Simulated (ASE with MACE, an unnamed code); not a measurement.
# Which site? Ti in place of W in Σ17 (530)[001] symmetric tilt boundary in Ta with 14 % W, 2 of 10 solute atoms at the boundaries (72 atoms)

Aim: make Ti in place of W at several sites of Σ17 (530)[001] symmetric tilt boundary in Ta with 14 % W, 2 of 10 solute atoms at the boundaries (72 atoms), relax each, and compare their energies.

Method: Kohn-Sham DFT, PBE, PAW (set soft_2), plane waves, in the unnamed code.

## (1) Set-up

The cell holds 72 atoms: 62 Ta and 10 W. Its edges and angles: a = 6.603 Å, b = 9.766 Å, c = 21.009 Å, α = 90.0°, β = 90.0°, γ = 99.7°. It derives from Ta and W. Two grains of Ta, mirror images, two boundaries a cell, the joint chosen and relaxed with the MACE-MP-0b2 potential; the cell scaled by Vegard's rule for 10 W among 72 atoms, 2 of them put at random on the 24 sites nearest the other grain and the rest on the 24 sites farthest from it; atoms relaxed with that potential at fixed cell. Lattice constants are starting values near those of PBE. Regions: lower grain, 36 atoms (32 Ta and 4 W); upper grain, 36 atoms (30 Ta and 6 W).

Limits known from the start: Spin–orbit coupling is left out, which matters for the levels of the heavy elements.

## (2) Single point at the start

The forces at the start show how far the geometry lies from a minimum of this functional.

The input, input.yaml:

```yaml
crystal:
  lattice:
    - [6.60282, 0.0, 0.0]
    - [-1.6507, 9.62518, 0.0]
    - [0.0, 0.0, 21.00894]
  atoms:
    - { symbol: Ta, position: [0.18545, 0.80101, 0.00081] }
    - { symbol: Ta, position: [0.35951, 0.54801, 0.01741] }
    - { symbol: Ta, position: [0.09511, 0.31181, 0.05616] }
    - { symbol: Ta, position: [0.29335, 0.07124, 0.07046] }
    - { symbol: Ta, position: [0.46724, 0.83631, 0.10681] }
    - { symbol: Ta, position: [0.14961, 0.59879, 0.12877] }
    - { symbol: Ta, position: [0.3498, 0.36069, 0.16023] }
    - { symbol: Ta, position: [0.03875, 0.12451, 0.18077] }
    - { symbol: Ta, position: [0.23531, 0.89225, 0.21345] }
    - { symbol: Ta, position: [0.41659, 0.64803, 0.23724] }
    - { symbol: Ta, position: [0.10579, 0.41621, 0.26849] }
    - { symbol: Ta, position: [0.29835, 0.1732, 0.28764] }
    - { symbol: W, position: [0.49684, 0.9447, 0.32212] }
    - { symbol: Ta, position: [0.18873, 0.70999, 0.34182] }
    - { symbol: Ta, position: [0.34946, 0.47291, 0.38218] }
    - { symbol: Ta, position: [0.03756, 0.23316, 0.39324] }
    - { symbol: Ta, position: [0.28145, 0.99287, 0.43575] }
    - { symbol: Ta, position: [0.4856, 0.74882, 0.44902] }
    - { symbol: Ta, position: [0.36892, 0.26675, 0.94874] }
    - { symbol: Ta, position: [0.58032, 0.02939, 0.94179] }
    - { symbol: Ta, position: [0.36783, 0.78028, 0.88932] }
    - { symbol: Ta, position: [0.59018, 0.53503, 0.90764] }
    - { symbol: Ta, position: [0.68837, 0.30973, 0.83792] }
    - { symbol: W, position: [0.3573, 0.07817, 0.82893] }
    - { symbol: Ta, position: [0.5874, 0.86017, 0.78453] }
    - { symbol: Ta, position: [0.2866, 0.60413, 0.77595] }
    - { symbol: W, position: [0.45661, 0.36805, 0.73652] }
    - { symbol: Ta, position: [0.64197, 0.1326, 0.71937] }
    - { symbol: W, position: [0.33804, 0.90717, 0.67805] }
    - { symbol: Ta, position: [0.52574, 0.66426, 0.66342] }
    - { symbol: Ta, position: [0.72416, 0.4328, 0.63306] }
    - { symbol: Ta, position: [0.42156, 0.20148, 0.61117] }
    - { symbol: Ta, position: [0.58611, 0.97215, 0.56728] }
    - { symbol: Ta, position: [0.27659, 0.73065, 0.5572] }
    - { symbol: Ta, position: [0.52312, 0.49156, 0.51646] }
    - { symbol: Ta, position: [0.72617, 0.24506, 0.50467] }
    - { symbol: Ta, position: [0.68037, 0.78342, 0.00167] }
    - { symbol: W, position: [0.88459, 0.55425, 0.0186] }
    - { symbol: Ta, position: [0.59629, 0.31873, 0.05378] }
    - { symbol: Ta, position: [0.79335, 0.0699, 0.0663] }
    - { symbol: Ta, position: [0.96681, 0.83677, 0.10905] }
    - { symbol: Ta, position: [0.65311, 0.5984, 0.1295] }
    - { symbol: Ta, position: [0.84506, 0.35883, 0.16093] }
    - { symbol: W, position: [0.54361, 0.12276, 0.18084] }
    - { symbol: Ta, position: [0.73303, 0.89122, 0.21407] }
    - { symbol: Ta, position: [0.918, 0.6474, 0.23772] }
    - { symbol: Ta, position: [0.60745, 0.41842, 0.26863] }
    - { symbol: Ta, position: [0.79569, 0.17353, 0.28939] }
    - { symbol: W, position: [0.00166, 0.94316, 0.32385] }
    - { symbol: Ta, position: [0.69018, 0.71049, 0.34143] }
    - { symbol: Ta, position: [0.84845, 0.47268, 0.382] }
    - { symbol: Ta, position: [0.53653, 0.23233, 0.39307] }
    - { symbol: Ta, position: [0.78024, 0.99361, 0.43452] }
    - { symbol: Ta, position: [0.9839, 0.74752, 0.45051] }
    - { symbol: Ta, position: [0.86833, 0.29025, 0.94961] }
    - { symbol: W, position: [0.05457, 0.05004, 0.95139] }
    - { symbol: Ta, position: [0.86381, 0.80499, 0.89011] }
    - { symbol: Ta, position: [0.04334, 0.55115, 0.88646] }
    - { symbol: Ta, position: [0.18664, 0.31544, 0.84056] }
    - { symbol: W, position: [0.88964, 0.07799, 0.82898] }
    - { symbol: Ta, position: [0.0882, 0.8437, 0.78432] }
    - { symbol: Ta, position: [0.77019, 0.60515, 0.77563] }
    - { symbol: Ta, position: [0.97678, 0.38189, 0.7364] }
    - { symbol: Ta, position: [0.1445, 0.13136, 0.71721] }
    - { symbol: Ta, position: [0.83899, 0.90319, 0.67944] }
    - { symbol: Ta, position: [0.02971, 0.66302, 0.66317] }
    - { symbol: W, position: [0.23382, 0.43673, 0.62751] }
    - { symbol: Ta, position: [0.92319, 0.20129, 0.6124] }
    - { symbol: Ta, position: [0.08601, 0.97083, 0.56876] }
    - { symbol: Ta, position: [0.77621, 0.72813, 0.55918] }
    - { symbol: Ta, position: [0.02218, 0.49112, 0.5176] }
    - { symbol: Ta, position: [0.22879, 0.2452, 0.50319] }
kpoints:
  mp_grid: { grid: [2, 2, 1] }
hamiltonian:
  xc: pbe
scf:
  occupations: { method: fermi_dirac, width: 0.1 }
output:
  forces: true
```

The run is started by

```
$ dft run input.yaml --threads 6 --pin off --max-ram 102400MiB --backend cuda --events-out ev --progress --plain --runs-dir out
```

Numbers of over 12 decimals in the logs are rounded to 6 here.

Output:

```text
Engine: dft, x86_64-unknown-linux-gnu
Pseudopotentials: kind: paw
Pseudopotential: Ta, paw, valence charge 13, recommended cutoff 420 eV (normal), Ta.paw
Pseudopotential: W, paw, valence charge 14, recommended cutoff 420 eV (normal), W.paw
[... 5 lines on functional and potentials left out ...]
device memory: the entry about to start is reckoned to put 17.8 GiB on a device that reports 70.0 GiB free
GPU FFT provider: cuFFT
GPU libraries: cuBLAS 13.8.2, cuFFT 12.4.0, cuSOLVER 12.3.4
Crystal: 72 atoms, lattice volume = 1335.188 Å³
Basis set: ecut = 420 eV, 26013 PW (Γ), exchange–correlation on 90×144×288 points (8 copies of the dense FFT grid, shifted against one another)
Bands: 568, of which v1, the nominal top of the filled ones, is band 473 counted from 1 (472 counted from 0)
Symmetry: 1 space group operations
Space group: P1 (ITA 1), of the structure as read, at distance tolerance 1.1e-4 Å
k-points: 4
[... 5 lines on functional and potentials left out ...]
Initial density: superposition of atomic densities (neutral atoms: chi_scale 0, normalization atom), corrected by the library's trained network
Initial wavefunctions: pseudopotential atomic-orbital guess
GPU buffer pool allocated for 466560 grid points (all kernels)
GPU transforms: local potential and band sums: pruned to the plane-wave sphere, on 45×72×144
Functional: x = pbe(κ = 0.804, μ = 0.219515), c = pbe(β = 0.066725)
SCF iter   1: F=—  HF=-719637.724843 eV  |F-HF|=—  |Δ(HF+E_count)|=         —  Δρ=7.61e-3  dr2=2.23e1  ethr=1.77e-3  ⟨swp⟩=7.2  Hψ=9693  notcnv=0  defer=2
preconditioner: auto → Kerker (q_TF=auto, 2.576 Å⁻¹)  [metal: Δε(μ)=0.022 eV  Ē_g=4.010 eV  σ=0.100 eV  W_gap=0.06  n_scr=376 (ndim 8)  ℏωp=19.5 eV  f_vac=0.000  D(μ)=72.50/eV (n_scr^D=706)]
SCF iter   2: F=—  HF=-719637.471950 eV  |F-HF|=—  |Δ(HF+E_count)|=   2.53e-1  Δρ=4.13e-3  dr2=6.85e0  ethr=1.77e-3  ⟨swp⟩=1.0  Hψ=2616  notcnv=0  defer=2
SCF iter   3: F=—  HF=-719637.361331 eV  |F-HF|=—  |Δ(HF+E_count)|=   1.11e-1  Δρ=7.06e-4  dr2=8.10e-3  ethr=7.24e-4  ⟨swp⟩=1.0  Hψ=2261  notcnv=0  defer=5
SCF iter   4: F=—  HF=-719637.356145 eV  |F-HF|=—  |Δ(HF+E_count)|=   5.19e-3  Δρ=2.32e-4  dr2=2.14e-3  ethr=8.56e-7  ⟨swp⟩=2.0  Hψ=3023  notcnv=0  defer=5
SCF iter   5: F=—  HF=-719637.355940 eV  |F-HF|=—  |Δ(HF+E_count)|=   2.05e-4  Δρ=3.88e-5  dr2=3.12e-5  ethr=2.26e-7  ⟨swp⟩=1.5  Hψ=2269  notcnv=0  defer=5
SCF iter   6: F=—  HF=-719637.363503 eV  |F-HF|=—  |Δ(HF+E_count)|=   7.56e-3  Δρ=1.07e-5  dr2=2.98e-6  ethr=3.30e-9  ⟨swp⟩=2.0  Hψ=3126  notcnv=0  defer=5
SCF iter   7: F=—  HF=-719637.363503 eV  |F-HF|=—  |Δ(HF+E_count)|=   4.86e-7  Δρ=2.24e-6  dr2=1.24e-7  ethr=3.15e-10  ⟨swp⟩=2.0  Hψ=3002  notcnv=0  defer=5
SCF iter   8: F=-719637.363503 eV  HF=-719637.363503 eV  |F-HF|=2.21e-9  |Δ(HF+E_count)|=   1.79e-8  Δρ=5.02e-7  dr2=4.62e-9  ethr=1.06e-11  ⟨swp⟩=3.5  Hψ=5921  notcnv=0
SCF 1 converged in 8 iterations: F = -719637.363503 eV  dr2 = 4.62e-9
  greatest PAW one-centre occupation: 1.000 electrons in one spin orbital (limit 2), on the W atom at site 37 (counted from 0), in its partial waves of l = 0
SCF converged after 8 iterations
Free energy (F): -719637.363503 eV
Harris-Foulkes:  -719637.363503 eV  (|F-HF|=2.21e-9)
Internal energy: -719634.917438 eV  (E = F + TS)
E sigma→0 (E₀):  -719636.140470 eV
Entropy (-TS):   -2.446065 eV (-33.973 meV/atom)
Fermi energy:    18.244097 eV
--- Per-component energies (eV) ---
  E_band       = -8231.060749
  E_kinetic    = 27115.620337
  E_local      = -43506.160389  (includes V_loc(G=0)·N_el)
  E_nonlocal   = 928.743652
  E_hartree    = 15237.448623
  E_xc         = -16181.730196
  E_vxc        = -14996.578853  (∫ρ·V_xc dr)
  E_paw        = -606211.641760  (= ΣΔE_a)
  E_vpaw       = -8247.590441  (= ΣTr[D̂ρ^β])
  E_aug_tail   = 0.008667  (compensation charges beyond the density's cutoff)
  E_ewald      = -97017.206373
  E_smearing   = -2.446065  (= −TS)
  E_closure    = 0.000000  (closes the sum)
  Σ components = -719637.363503   (vs F -719637.363503, Δ=0.00e0)
--- Forces (eV/Å), atoms counted from 1 ---
  atom   1  Ta    -0.80377412    -0.51821763    -0.25332499
  atom   2  Ta     0.27352851     0.09346670    -0.11146321
  atom   3  Ta    -0.22928854    -0.27156299    -0.46360121
  atom   4  Ta     0.01349123     0.40324527     0.13000915
  atom   5  Ta    -0.02019240    -0.12592743    -0.25386257
  atom   6  Ta     0.08662483    -0.06681769     0.03126047
  atom   7  Ta     0.11295248    -0.18121314    -0.10137839
  atom   8  Ta     0.27055015    -0.10216289    -0.00795004
  atom   9  Ta     0.02935928     0.01418092     0.26843802
  atom  10  Ta     0.06213381     0.33818556    -0.05674753
  atom  11  Ta    -0.08156426    -0.23756615     0.09852994
  atom  12  Ta    -0.00791634    -0.04153513     0.47582436
  atom  13  W      0.16801844    -0.18043684     0.02843601
  atom  14  Ta     0.00102760     0.30615220     0.32639577
[...]
atom  71  Ta     0.06888992    -0.33110789    -0.11318524
  atom  72  Ta     0.10111184    -0.01772602     0.00452648
  max |Σ_I F_I| component: 1.42e-5 eV/Å
```

It took 4 s on 1 × NVIDIA H100 80GB HBM3 with 6 threads of AMD EPYC 7R13 (Zen 3), shared host; peak memory 1.4 GiB.

Reading the cycles: dr2 is the Hartree energy of the density residual (eV), the measure of convergence; HF is the Harris–Foulkes estimate of the energy, which meets the free energy F at convergence.

That memory is the host's; the program planned 17.8 GiB on the GPU.

The r.m.s. force at the start is 0.29 eV/Å.

## (3) Relaxation

With the cell held, the atoms are moved downhill towards a nearby minimum.

The input, input.yaml:

```yaml
crystal:
  lattice:
    - [6.60282, 0.0, 0.0]
    - [-1.6507, 9.62518, 0.0]
    - [0.0, 0.0, 21.00894]
  atoms:
    [... the 72 atom lines of step 2 ...]
kpoints:
  mp_grid: { grid: [2, 2, 1] }
hamiltonian:
  xc: pbe
scf:
  occupations: { method: fermi_dirac, width: 0.1 }
output:
  forces: true
relax:
  f_tol: 0.05
  max_steps: 150
```

Output:

```text
[...]
GPU FFT provider: cuFFT
GPU libraries: cuBLAS 13.8.2, cuFFT 12.4.0, cuSOLVER 12.3.4
Crystal: 72 atoms, lattice volume = 1335.188 Å³
Basis set: ecut = 420 eV, 26013 PW (Γ), exchange–correlation on 90×144×288 points (8 copies of the dense FFT grid, shifted against one another)
Bands: 568, of which v1, the nominal top of the filled ones, is band 473 counted from 1 (472 counted from 0)
Symmetry: 1 space group operations
[...]
k-points: 4
[...]
GPU buffer pool allocated for 466560 grid points (all kernels)
[...]
SCF iter   1: F=—  HF=-719637.724842 eV  |F-HF|=—  |Δ(HF+E_count)|=         —  Δρ=7.61e-3  dr2=2.23e1  ethr=1.77e-3  ⟨swp⟩=7.2  Hψ=9693  notcnv=0  defer=2
[...]
SCF iter   5: F=—  HF=-719637.363512 eV  |F-HF|=—  |Δ(HF+E_count)|=   2.20e-4  Δρ=3.88e-5  dr2=3.11e-5  ethr=2.26e-7  ⟨swp⟩=1.5  Hψ=2277  notcnv=0  defer=5
SCF iter   6: F=-719637.363501 eV  HF=-719637.363503 eV  |F-HF|=1.73e-6  |Δ(HF+E_count)|=   9.31e-6  Δρ=1.07e-5  dr2=2.95e-6  ethr=3.29e-9  ⟨swp⟩=3.0  Hψ=5871  notcnv=0
SCF 1 converged in 6 iterations: F = -719637.363501 eV  dr2 = 2.95e-6
[...]
relax step   1: F+E_penalty+E_count = -719637.36350143 eV  Δ(F+E_penalty+E_count) = +0.000e0 eV  max|allowed force component| = 9.758e-1 eV/Å  Δτ_max = 0.0000 Å  (6 SCF iters, dr2 threshold 6.25e-5 eV, accepted)
[...]
relax step   2: F+E_penalty+E_count = -719638.01532029 eV  Δ(F+E_penalty+E_count) = -6.518e-1 eV  max|allowed force component| = 1.069e0 eV/Å  Δτ_max = 0.1949 Å  (6 SCF iters, dr2 threshold 5.95e-5 eV, accepted)
[...]
relax step   3: F+E_penalty+E_count = -719638.87250005 eV  Δ(F+E_penalty+E_count) = -8.572e-1 eV  max|allowed force component| = 4.542e-1 eV/Å  Δτ_max = 0.2000 Å  (6 SCF iters, dr2 threshold 7.14e-5 eV, accepted)
[...]
relax step   4: F+E_penalty+E_count = -719639.10543779 eV  Δ(F+E_penalty+E_count) = -2.329e-1 eV  max|allowed force component| = 1.964e-1 eV/Å  Δτ_max = 0.1950 Å  (6 SCF iters, dr2 threshold 3.73e-5 eV, accepted)
[...]
relax step   5: F+E_penalty+E_count = -719639.09966572 eV  Δ(F+E_penalty+E_count) = +5.772e-3 eV  max|allowed force component| = 3.177e-1 eV/Å  Δτ_max = 0.2000 Å  (6 SCF iters, dr2 threshold 6.97e-6 eV, rejected (line search))
[...]
relax step   6: F+E_penalty+E_count = -719639.15011078 eV  Δ(F+E_penalty+E_count) = -4.467e-2 eV  max|allowed force component| = 5.420e-2 eV/Å  Δτ_max = 0.0950 Å  (7 SCF iters, accepted)
[...]
relax step   7: F+E_penalty+E_count = -719639.15300912 eV  Δ(F+E_penalty+E_count) = -2.898e-3 eV  max|allowed force component| = 2.978e-2 eV/Å  Δτ_max = 0.0282 Å  (6 SCF iters, accepted)
SCF converged after 6 iterations
Free energy (F): -719639.153009 eV
[...]
Internal energy: -719636.832960 eV  (E = F + TS)
E sigma→0 (E₀):  -719637.992984 eV
Entropy (-TS):   -2.320049 eV (-32.223 meV/atom)
Fermi energy:    18.205312 eV
[...]
Σ components = -719639.153009   (vs F -719639.153009, Δ=0.00e0)
--- Forces (eV/Å), atoms counted from 1 ---
  atom   1  Ta    -0.00553038     0.00435717     0.00552554
  atom   2  Ta     0.00517050     0.00947638    -0.00162818
  atom   3  Ta    -0.00537597     0.00373734     0.00626129
  atom   4  Ta    -0.00451495     0.00607438    -0.00577832
[...]
atom  72  Ta     0.00471868    -0.00868015    -0.00140560
  max |Σ_I F_I| component: 7.10e-5 eV/Å
--- Relaxed structure (7 steps of the walk, 6 accepted, 0 SCFs on fresh bases) ---
  F+E_penalty+E_count = -719639.15300912 eV   max|allowed force component| = 2.978e-2 eV/Å
  atoms:
    - { symbol: Ta, position: [0.149112, 0.791693, 0.00407548] }
    - { symbol: Ta, position: [0.356838, 0.549645, 0.014375] }
    - { symbol: Ta, position: [0.091385, 0.314654, 0.053559] }
    - { symbol: Ta, position: [0.290051, 0.076727, 0.069412] }
[...]
- { symbol: Ta, position: [0.226841, 0.236068, 0.505083] }
```

It took 18 s on 1 × NVIDIA H100 80GB HBM3 with 6 threads; peak memory 1.4 GiB; 40 s of CPU time.

That memory is the host's; the program planned 17.8 GiB on the GPU.

The relaxation converged after 7 steps, 1.79 eV below its start, with a largest force component of 0.030 eV/Å.

[end of part 1 of 3]

[Logs are printed without paths, hosts, clocks, repeated set-up lines and the standing remarks that a program may print on its own settings, such as how far it seeks lower states.]

[Hosts, paths, dates, database ids (printed as entryN), source tags and the programs' standing remarks are cut or masked in the printed files.]
